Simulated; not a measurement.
# 1T-PtSeTe monolayer in a perpendicular field

Aim: how the 1T-PtSeTe monolayer screens a field along its normal, and what the field does to its bands. A positive field points along +c.

Calculated with an electronic-structure code; plane-wave DFT, PBE-D3(BJ), built-in PAW, in the first sound run; inputs show where later runs differ.

This is a report of a sequence of runs, with most program output left out.

**1. The structure**

The cell holds 3 atoms: 1 Te, 1 Pt and 1 Se. Its edges and angles: a = 3.885 Å, b = 3.885 Å, c = 20.332 Å, α = 90.0°, β = 90.0°, γ = 120.0°. Vacuum lies along c.

**2. Relaxing the slab**

The starting cell is a guess, so the in-plane lattice and the atoms are relaxed first, with the slab cut off from its images along the normal. The program lengthens the vector along the normal by itself, so c and the volume that it reports differ from the typed ones.

Contents of input.yaml:

```yaml
crystal:
  lattice:
    - [3.885, 0.0, 0.0]
    - [-1.9425, 3.3645086937, 0.0]
    - [0.0, 0.0, 20.3323254811]
  atoms:
    - { symbol: Te, position: [0.6666666667, 0.3333333333, 0.4426448912] }
    - { symbol: Pt, position: [0.0, 0.0, 0.5096184016] }
    - { symbol: Se, position: [0.3333333333, 0.6666666667, 0.5573551088] }
  periodic: [true, true, false]
kpoints:
  mp_grid: { grid: [12, 12, 1] }
hamiltonian:
  xc: pbe
  dispersion: d3bj
scf:
  occupations: { method: fermi_dirac, width: 0.05 }
  convergence: { dr2_threshold: 1.0e-09 }
relax:
  f_tol: 0.004
  max_steps: 90
  cell: {}
output:
  write_potential: true
  write_density: true
  volumetric_format: npy
```

Command:

```console
$ dft run input.yaml --threads 2 --pin off --max-ram 3072MiB --backend cpu --events-out ev --progress --plain --runs-dir out
```

Run time: 2 min. Hardware: 2 threads of Arm Neoverse N1, shared host; peak memory 0.64 GiB.

Step by step:

```tsv
step	energy less that of the first step (eV)	largest force component (eV/Å)	volume (Å³)
1	0.0000	3.1195	372.06
2	-0.4946	0.2891	374.90
3	-0.5115	0.0496	367.43
4	-0.5126	0.0227	365.05
5	-0.5127	0.0036	364.68
6*	-0.5124	0.0035	364.68
```

Relaxation steps marked * repeat the geometry before them on a plane-wave basis chosen anew for their cell, so energy and pressure can jump there.

Forces are held to the 6 operations that the run works with; a distortion that breaks them can't arise in this run.

```tsv
cell as run	before	after	change
a (Å)	3.885	3.846	-1.0 %
b (Å)	3.885	3.846	-1.0 %
```

The atoms that moved most (Å, along periodic axes as changes of fractional coordinates times the final cell, across vacuum about the mean position):

```tsv
atom	dx	dy	dz	length
Se3	0.000	0.000	0.245	0.245
Te1	0.000	0.000	-0.156	0.156
Pt2	0.000	0.000	-0.089	0.089
```

The relaxed structure:

```
Te Pt Se
1.0
     3.84625    0.00000    0.00000
    -1.92313    3.33095    0.00000
     0.00000    0.00000   28.46465
Te Pt Se
1 1 1
Direct
  0.66667 0.33333 0.31070
  0.00000 0.00000 0.36090
  0.33333 0.66667 0.40672
```

The lattice constant a goes from 3.885 to 3.846 Å.

**3. Single point, field 0**

A sawtooth potential applies the field, turning back in the middle of the vacuum. With the dipole correction the typed value is the field outside the slab. The induced dipole is small, so the SCF threshold is tight.

The cell differs from the one that the last finished run ended in (c 28.465 → 20.733 Å).

Contents of input.yaml:

```yaml
crystal:
  lattice:
    - [3.8462502114, 0.0, 0.0]
    - [-1.9231251057, 3.3309503924, 0.0]
    - [0.0, 0.0, 20.7330977088]
  atoms:
    - { symbol: Te, position: [0.6666666667, 0.3333333333, 0.4340885345] }
    - { symbol: Pt, position: [0.0, 0.0, 0.5030135617] }
    - { symbol: Se, position: [0.3333333333, 0.6666666667, 0.5659114655] }
kpoints:
  mp_grid: { grid: [12, 12, 1] }
  band_path:
    path: [[0, 0, 0], [0.5, 0, 0], [0.33333333, 0.33333333, 0], [0, 0, 0]]
    npoints: 16
hamiltonian:
  xc: pbe
  dispersion: d3bj
scf:
  occupations: { method: fermi_dirac, width: 0.02585 }
  convergence: { dr2_threshold: 1.0e-10 }
efield:
  axis: 3
  dipole_correction: true
  ramp_position: 0.97
  ramp_width: 0.06
  amplitude: 0
output:
  dos: { projected: true, e_range: [-6, 5] }
  bader: true
  write_potential: true
  write_density: true
  volumetric_format: npy
  elf: true
```

Wall time 50 s (2 threads); peak memory 0.58 GiB.

Numbers from this step:

```
gap on the k-mesh                  : 0.9650 eV
dipole along the normal            : -0.05632 e·Å
gap along the path                 : 0.9575 eV
smallest direct gap along the path : 1.292 eV
step between the vacuum levels     : 0.7955 eV
ionisation energy, upper face      : 5.554 eV
electron affinity, upper face      : 4.597 eV
ionisation energy, lower face      : 4.759 eV
gap, the smaller of path and mesh  : 0.9575 eV
```

Running mean over a fixed 2.7 Å (it still follows the layers) of the planar mean; the ramp of the sawtooth is left out. Electron's electrostatic potential energy less the Fermi level against z:

```tsv
z (Å)	electron's electrostatic potential energy less the Fermi level (eV)
3.0	4.29
3.5	4.29
4.0	4.29
4.5	4.29
5.0	4.28
5.5	4.27
6.0	4.20
6.5	3.95
7.0	3.04
7.5	1.93
8.0	0.979
8.5	-0.951
9.0	-3.61
9.5	-5.96
10.0	-6.87
10.5	-7.41
11.0	-7.09
11.5	-5.08
12.0	-2.12
12.5	0.525
13.0	2.33
13.5	3.74
14.0	4.71
14.5	5.00
15.0	5.06
15.5	5.08
16.0	5.08
16.5	5.08
17.0	5.08
17.5	5.08
```

The density of states has structure finer than the step of the table below, so its rows give means over 0.25 eV, whole bins alone (the curve runs from -6 to 2.46 eV). Peaks (eV: height): -5.640: 10.5, -5.390: 12.9, -4.290: 7.87, -4.130: 7.57, -4.070: 10.4, -3.080: 17.7, -2.830: 9.86.

Table of density of states by energy, zero at the Fermi level of the run, which the smearing sets inside the gap; means over each step:

energy (eV), density of states (states/eV a cell) and a bar:
```
    -5.75        2.2 #########
    -5.50        4.1 #################
    -5.25        7.1 ##############################
    -5.00        3.8 ################
    -4.75        1.9 ########
    -4.50        2.4 ##########
    -4.25        4.6 ###################
    -4.00        4.4 ###################
    -3.75        3.6 ###############
    -3.50        1.0 ####
    -3.25        1.8 #######
    -3.00        5.6 #######################
    -2.75        3.1 #############
    -2.50        1.2 #####
    -2.25        2.2 #########
    -2.00        3.4 ###############
    -1.75        2.7 ###########
    -1.50        2.9 ############
    -1.25        2.5 ###########
    -1.00        2.6 ###########
    -0.75        2.8 ############
    -0.50        0.9 ####
    -0.25        0.0 
     0.00        0.0 
     0.25        0.0 
     0.50        1.3 ######
     0.75        3.5 ###############
     1.00        1.6 #######
     1.25        2.5 ###########
     1.50        4.3 ##################
     1.75        2.4 ##########
     2.00        0.5 ##
     2.25        0.1 #
```

Projected DOS per atom over height of the atomic layer and energy from the Fermi level. Layers: Te Pt Se from below.

Ten even steps from '_' (0.00 states/eV) to '@' (3.84 states/eV), each cell a mean:
```
______
..__..
--::--
......
::::::
______
______
______
::__--
::..::
::::::
::::::
......
..--..
..@@__
__::__
__##..
::**::
..::__
::++::
--@@--
..::__
```
Columns: height of the atomic layer (Å) from 9 to 11.7; rows upwards: energy from the Fermi level (eV) from -5.96 to 2.41.

Electronic bands along the path, in eV, zero at the Fermi level of the run, which the smearing sets inside the gap:

```tsv
point	band 22	band 23	band 24	band 25	band 26	band 27	band 28	band 29
Γ	-2.25	-1.13	-0.47	-0.47	2.23	2.23	3.34	4.35
halfway	-3.01	-1.47	-1.01	-0.89	0.54	1.78	4.21	4.53
M	-3.12	-2.82	-2.37	-2.05	1.50	1.87	3.26	4.98
halfway	-3.25	-2.99	-2.02	-1.72	0.88	1.47	4.02	6.10
K	-3.43	-2.82	-1.93	-1.75	0.50	1.26	4.48	6.28
halfway	-3.07	-1.62	-1.57	-0.71	0.83	1.06	4.75	5.03
Γ	-2.25	-1.13	-0.47	-0.47	2.23	2.23	3.34	4.35
```

Valence density in the ca plane at fractional y = 0.000, with atoms of Pt within 0.2 Å of it. It is the smooth field of the valence electrons, not physical close to the nuclei.

Ten steps, logarithmic in the rise over the least value, from '0' (0 e/Å³) to '9' (11 e/Å³), each cell a mean:
```
00000000000000000001136899742100000000000000
00000000000000000001224677531100000000000000
00000000000000000011223343322100000000000000
00000000000000000112222222222210000000000000
00000000000000000122332212222210000000000000
00000000000000000122332222222210000000000000
00000000000000000012222333222110000000000000
00000000000000000011223555421100000000000000
00000000000000000001135888631100000000000000
00000000000000000001137999742000000000000000
```
Columns run along c (16.0 Å, from fractional 0.08 to 0.85 of the cell), rows up along a (3.8 Å). Atoms in or near the plane, at fractional coordinates: Pt at (0.50, 0.00).

ELF in the ca plane at fractional y = 0.000, with atoms of Pt within 0.2 Å of it. It is the smooth field of the valence electrons, not physical close to the nuclei.

Ten even steps from '0' (0.00) to '9' (0.70), each cell a mean:
```
00000000000000013468998531000000000000000000
00000000000001124446774332100000000000000000
00000000000124566654444555421000000000000000
00000000001358887764335788764200000000000000
00000000002479987664225789985310000000000000
00000000001479987664235789875210000000000000
00000000000246777764334677642100000000000000
00000000000012345544654443210000000000000000
00000000000000123457986432000000000000000000
00000000000000012479999632000000000000000000
```
Columns run along c (16.0 Å, from fractional 0.15 to 0.92 of the cell), rows up along a (3.8 Å). Atoms in or near the plane, at fractional coordinates: Pt at (0.50, 0.00).

Electrostatic potential energy in the ca plane at fractional y = 0.000, with atoms of Pt within 0.2 Å of it. With pseudopotentials it is smooth inside the atoms' cores, unlike the true potential.

Ten even steps from '0' (-39 eV) to '9' (5 eV), each cell a mean:
```
99999999999999999830000689999999999999999999
99999999999999999862004799999999999999999999
99999999999999998887678899999999999999999999
99999999999999887788898888999999999999999999
99999999999999876688998888999999999999999999
99999999999999877788998888999999999999999999
99999999999999988888888889999999999999999999
99999999999999999875336899999999999999999999
99999999999999999840001799999999999999999999
99999999999999999820000589999999999999999999
```
Columns run along c (16.0 Å, from fractional 0.15 to 0.92 of the cell; values clipped at the 3rd and 97th percentile), rows up along a (3.8 Å). Atoms in or near the plane, at fractional coordinates: Pt at (0.50, 0.00).

The gap is 0.96 eV, with the valence edge 5.55 eV and the conduction edge 4.60 eV under the upper vacuum level. Spin-orbit coupling, left out in this run, matters for the bands of elements this heavy.

**4. Atoms held, field 0.1 V/Å**

Changes to input.yaml since step 3:

```diff
@@ -25,6 +25,4 @@
   ramp_width: 0.06
-  amplitude: 0
+  amplitude: 0.1
 output:
-  dos: { projected: true, e_range: [-6, 5] }
-  bader: true
   write_potential: true
@@ -32,2 +30 @@
   volumetric_format: npy
-  elf: true
```

The job ended after 32 s (2 threads; peak memory 0.54 GiB).

The dipole is -0.0191 e·Å, 0.0372 e·Å from its value without field, and the gap 0.955 eV.

**5. Single point, field -0.1 V/Å**

Changes to input.yaml since step 4:

```diff
@@ -25,3 +25,3 @@
   ramp_width: 0.06
-  amplitude: 0.1
+  amplitude: -0.1
 output:
```

Wall time 32 s (2 threads); peak memory 0.54 GiB.

The dipole is -0.0935 e·Å, -0.0372 e·Å from its value without field, and the gap 0.960 eV.

**6. Atoms held, field 0.2 V/Å**

Changes to input.yaml since step 5:

```diff
@@ -25,3 +25,3 @@
   ramp_width: 0.06
-  amplitude: -0.1
+  amplitude: 0.2
 output:
```

Wall time 33 s (2 threads); peak memory 0.53 GiB.

The dipole is 0.0182 e·Å, 0.0745 e·Å from its value without field, and the gap 0.953 eV.

**7. Atoms held, field -0.2 V/Å**

Changes to input.yaml since step 6:

```diff
@@ -25,3 +25,3 @@
   ramp_width: 0.06
-  amplitude: 0.2
+  amplitude: -0.2
 output:
```

It took 33 s on 2 threads; peak memory 0.54 GiB; 65 s of CPU time.

The dipole is -0.131 e·Å, -0.0744 e·Å from its value without field, and the gap 0.962 eV.

**8. Atoms held, field 0.35 V/Å**

Changes to input.yaml since step 7:

```diff
@@ -25,4 +25,6 @@
   ramp_width: 0.06
-  amplitude: -0.2
+  amplitude: 0.35
 output:
+  dos: { projected: true, e_range: [-6, 5] }
+  bader: true
   write_potential: true
@@ -30 +32,2 @@
   volumetric_format: npy
+  elf: true
```

Wall time 56 s (2 threads); peak memory 0.57 GiB; 1.8 min of CPU time.

The dipole is 0.0743 e·Å, 0.131 e·Å from its value without field, and the gap 0.950 eV.

**9. Response, atoms held**

This step: plane-wave DFT, PBE-D3(BJ), built-in PAW; response to a field along the normal, atoms held.

The dipoles give the slope, and the difference of two potentials shows where the field is screened.

This step gave:

| Item | Value |
| --- | --- |
| equivalent conductor thickness p/(ε₀AE) | 5.257 Å |
| distance between the outer atoms | 2.733 Å |

The dipole of the cell by applied field:

```tsv
applied field (V/Å)	dipole of the cell (e·Å)
-0.200	-0.131
-0.100	-0.0935
0.000	-0.0563
0.100	-0.0191
0.200	0.0182
0.350	0.0743
```

Local field over the applied field, running mean. From the potentials at -0.1 and 0.1 V/Å; running mean over 2.5 Å. Table of local field over applied field by z:

```tsv
z (Å)	local field over applied field
4.5	0.995
5.0	0.988
5.5	0.970
6.0	0.928
6.5	0.844
7.0	0.709
7.5	0.544
8.0	0.372
8.5	0.213
9.0	0.0975
9.5	0.0362
10.0	0.0105
10.5	0.00956
11.0	0.0370
11.5	0.102
12.0	0.220
12.5	0.381
13.0	0.556
13.5	0.723
14.0	0.857
14.5	0.937
15.0	0.975
15.5	0.990
16.0	0.997
16.5	0.999
```

Electrons, planar mean, per unit field. The induced electron density by z:

z (Å), induced electron density (e/Å³ per V/Å) and a bar from the least value:
```
     4.03    0.00001 ################
     4.46    0.00002 ################
     4.90    0.00005 ################
     5.33    0.00011 ################
     5.76    0.00024 #################
     6.19    0.00051 ##################
     6.62    0.00102 #####################
     7.06    0.00191 #########################
     7.49    0.00295 ##############################
     7.92    0.00301 ##############################
     8.35    0.00140 ######################
     8.78    0.00104 #####################
     9.21    0.00051 ##################
     9.65    0.00015 ################
    10.08   -0.00014 ###############
    10.65   -0.00009 ###############
    11.09   -0.00012 ###############
    11.52   -0.00072 ############
    11.95   -0.00127 ##########
    12.38   -0.00243 ####
    12.81   -0.00333 
    13.25   -0.00241 ####
    13.68   -0.00131 ##########
    14.11   -0.00063 #############
    14.54   -0.00029 ##############
    14.97   -0.00013 ###############
    15.41   -0.00005 ###############
    15.84   -0.00002 ################
    16.27   -0.00001 ################
    16.70    0.00000 ################
```

[end of part 1 of 2]

[Logs are printed without paths, hosts, clocks, repeated set-up lines and the standing remarks that a program may print on its own settings, such as how far it seeks lower states.]

[Hosts, paths, dates, database ids (printed as entryN), source tags and the programs' standing remarks are cut or masked in the printed files.]

[Maps of the electrostatic potential energy from the program leave out the sawtooth potential of an applied field or a dipole correction, so their vacuum need not be flat; planar profiles and work functions include it.]

[The density of states shown here was stored with 400 of the rows of the run's finer table, so its peaks can read low, often by over a quarter, or be missed, and its means over a window can be off by a tenth or more.]
